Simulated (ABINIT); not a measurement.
Entries from a set of simulations; values are calculated unless marked as measured.

```xyz
5
Lattice="4.539 0.000 0.000 0.000 4.539 0.000 0.000 0.000 4.539" Properties=species:S:1:pos:R:3 pbc="T T T" subject="SiPbS3 (Pm-3m): zone-centre phonons" method="DFT LDA, scalar-relativistic, plane waves, HGH norm-conserving pseudopotentials" program="ABINIT 10.8.3" settings_of_one_run="cutoff 24 Ha, 6×6×6 k-mesh, nonlocal form Legendre, Gaussian occupations, smearing width 0.01 Ha, q point (0, 0, 0), tolvrs 1.00e-10" notes="The structure was built from a prototype and need not be the compound’s stable phase. The program’s warnings: Pseudopotential file pspxc: 1, not equal TO input ixc: 7 
. These are harmonic frequencies at zero temperature: anharmonic shifts and linewidths and thermal expansion are left out. Spin-orbit coupling is left out, which can matter for the heavy elements here. The HGH files keep few electrons and have no core correction, which is cheap but rough for Pb. In a metal the frequencies hang on the k mesh and the smearing, most of all near Kohn anomalies." space_group_after_relaxation="Pm-3m" volume_per_atom="18.7 Å³" highest_optical_zone_centre_mode_no_lo_to_term="318.4 cm⁻¹" lowest_optical_zone_centre_mode="-151.0 cm⁻¹" imaginary_optical_modes_at_the_zone_centre_no_q_mesh_in_this_session="yes"
Pb    0.000    0.000    0.000
Si    2.270    2.270    2.270
S     2.270    2.270    0.000
S     2.270    0.000    2.270
S     0.000    2.270    2.270
```

Measured cost of this study's runs, whether or not they are used above (ABINIT, LDA, SiPbS3, 5 atoms), on shared hosts:

| run | k-mesh | cutoff | hardware | wall time |
| --- | --- | --- | --- | --- |
| single point | 4×4×4 | 24 Ha | 4 MPI ranks of Arm Neoverse N1 | 9.9 s |
| relax cell and atoms | 4×4×4 | 25 Ha | 4 MPI ranks of Arm Neoverse N1 | 61 s |
| relax cell and atoms | 6×6×6 | 31 Ha | 4 MPI ranks of Arm Neoverse N1 | 2 min |
| single point | 6×6×6 | 24 Ha | 4 MPI ranks of Arm Neoverse N1 | 23 s |
| zone-centre linear response | 6×6×6 | 24 Ha | 4 MPI ranks of Arm Neoverse N1 | 3.4 min |
| zone-centre analysis | 6×6×6 | 24 Ha | 1 thread of Arm Neoverse N1 | 0.54 s |

Each time is that of one step. Some steps read the files of earlier runs, which need not all be listed here.

[Host names and launcher messages were left out of these logs when they were recorded.]

[Logs are printed without paths, hosts, clocks, repeated set-up lines and the standing remarks that a program may print on its own settings, such as how far it seeks lower states.]

[Hosts, paths, dates, database ids (printed as entryN), source tags and the programs' standing remarks are cut or masked in the printed files.]
